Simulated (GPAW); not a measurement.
## ethene-1,2-dithiol between two Ag chains: current against bias, fitted and tested on a withheld row

System: ethene-1,2-dithiol between two Ag chains, 12 Ag, 2 S, 2 H and 2 C in the cell. Cell as run: a = 9.487, b = 9.000, c = 37.692 Å, angles 90.0, 90.0, 90.0°, 18 atoms. From the study “Ballistic transport through ethene-1,2-dithiol between two Ag chains, cheap and dear”.

Method: GPAW LCAO, PAW setups; Landauer transmission from Green's functions with principal layers (ASE), zero bias; GPAW LCAO, PAW setups; Landauer transmission from Green's functions with principal layers (ASE), zero bias (GPAW 26.7.0). Settings shared by all rows: DZP basis, PBE, grid spacing 0.2 Å, smearing width 0.1 eV, energies (-2, 2, 0.05) eV, broadening 0.0001 eV, 1×1×2 SCF mesh, 11 k-points along the leads, period 10.64 Å, temperature 200 K. The geometry was built from estimated bond lengths and not relaxed, so the numbers describe this model structure. Chains and heavy atoms lie in or near one plane, so the lead's one s-like channel couples little or not at all to the π orbitals, which are odd under that mirror; the current goes mainly through σ states, and a contact out of the plane would conduct differently. The currents use the zero-bias T(E) throughout, which holds only while the bias is small against the distance to the nearest feature.

Current through one cell, from the zero-bias transmission. not self-consistent under bias; the bias window is split evenly.

The table, with one value held back:

```csv
bias (V),current (μA)
0.1,0.01003
0.2,0.02033
0.5,0.05488
1,0.1306
1.5,?
2,0.8954
```

Q: Choose a law, fit it, and give the withheld current (bias = 1.5 V).

**Law.** With a transmission fixed at zero bias and a window split evenly, the current is odd in the bias: the first term is the conductance and the next ones follow the change of the transmission across the window. In symbols, I = c1 V + c3 V³ + c5 V⁵, with current in μA.

**Fit.** Least squares on 5 rows gives c1 = 0.106076, c3 = 0.0043544 and c5 = 0.020263.

```csv
bias (V),computed,fit,computed − fit
0.1,0.01003,0.01061,-5.8e-4
0.2,0.02033,0.02126,-9.3e-4
0.5,0.05488,0.05422,6.6e-4
1,0.1306,0.1307,-9.3e-5
2,0.8954,0.8954,-3.2e-6
```

In this fit the linear term is a conductance of 0.00137 G₀ (G₀ = 77.48 μS).

**Prediction.** At bias = 1.5 V the law predicts 0.3277 μA. The computed value is 0.2366 μA, 0.091 below the prediction (27.8 % of it). The row lies between fitted rows, so this is an interpolation.

So the prediction fails: the law follows the fitted rows but not this one.

Run time: 93 s on 1 thread of Arm Neoverse V2, shared host (GPAW, transmission, PBE, LCAO, Ag6HCS, 18 atoms, k-mesh 1×1×2, basis dzp, transverse mesh 1×1).

[Logs are printed without paths, hosts, clocks, repeated set-up lines and the standing remarks that a program may print on its own settings, such as how far it seeks lower states.]

[Hosts, paths, dates, database ids (printed as entryN), source tags and the programs' standing remarks are cut or masked in the printed files.]
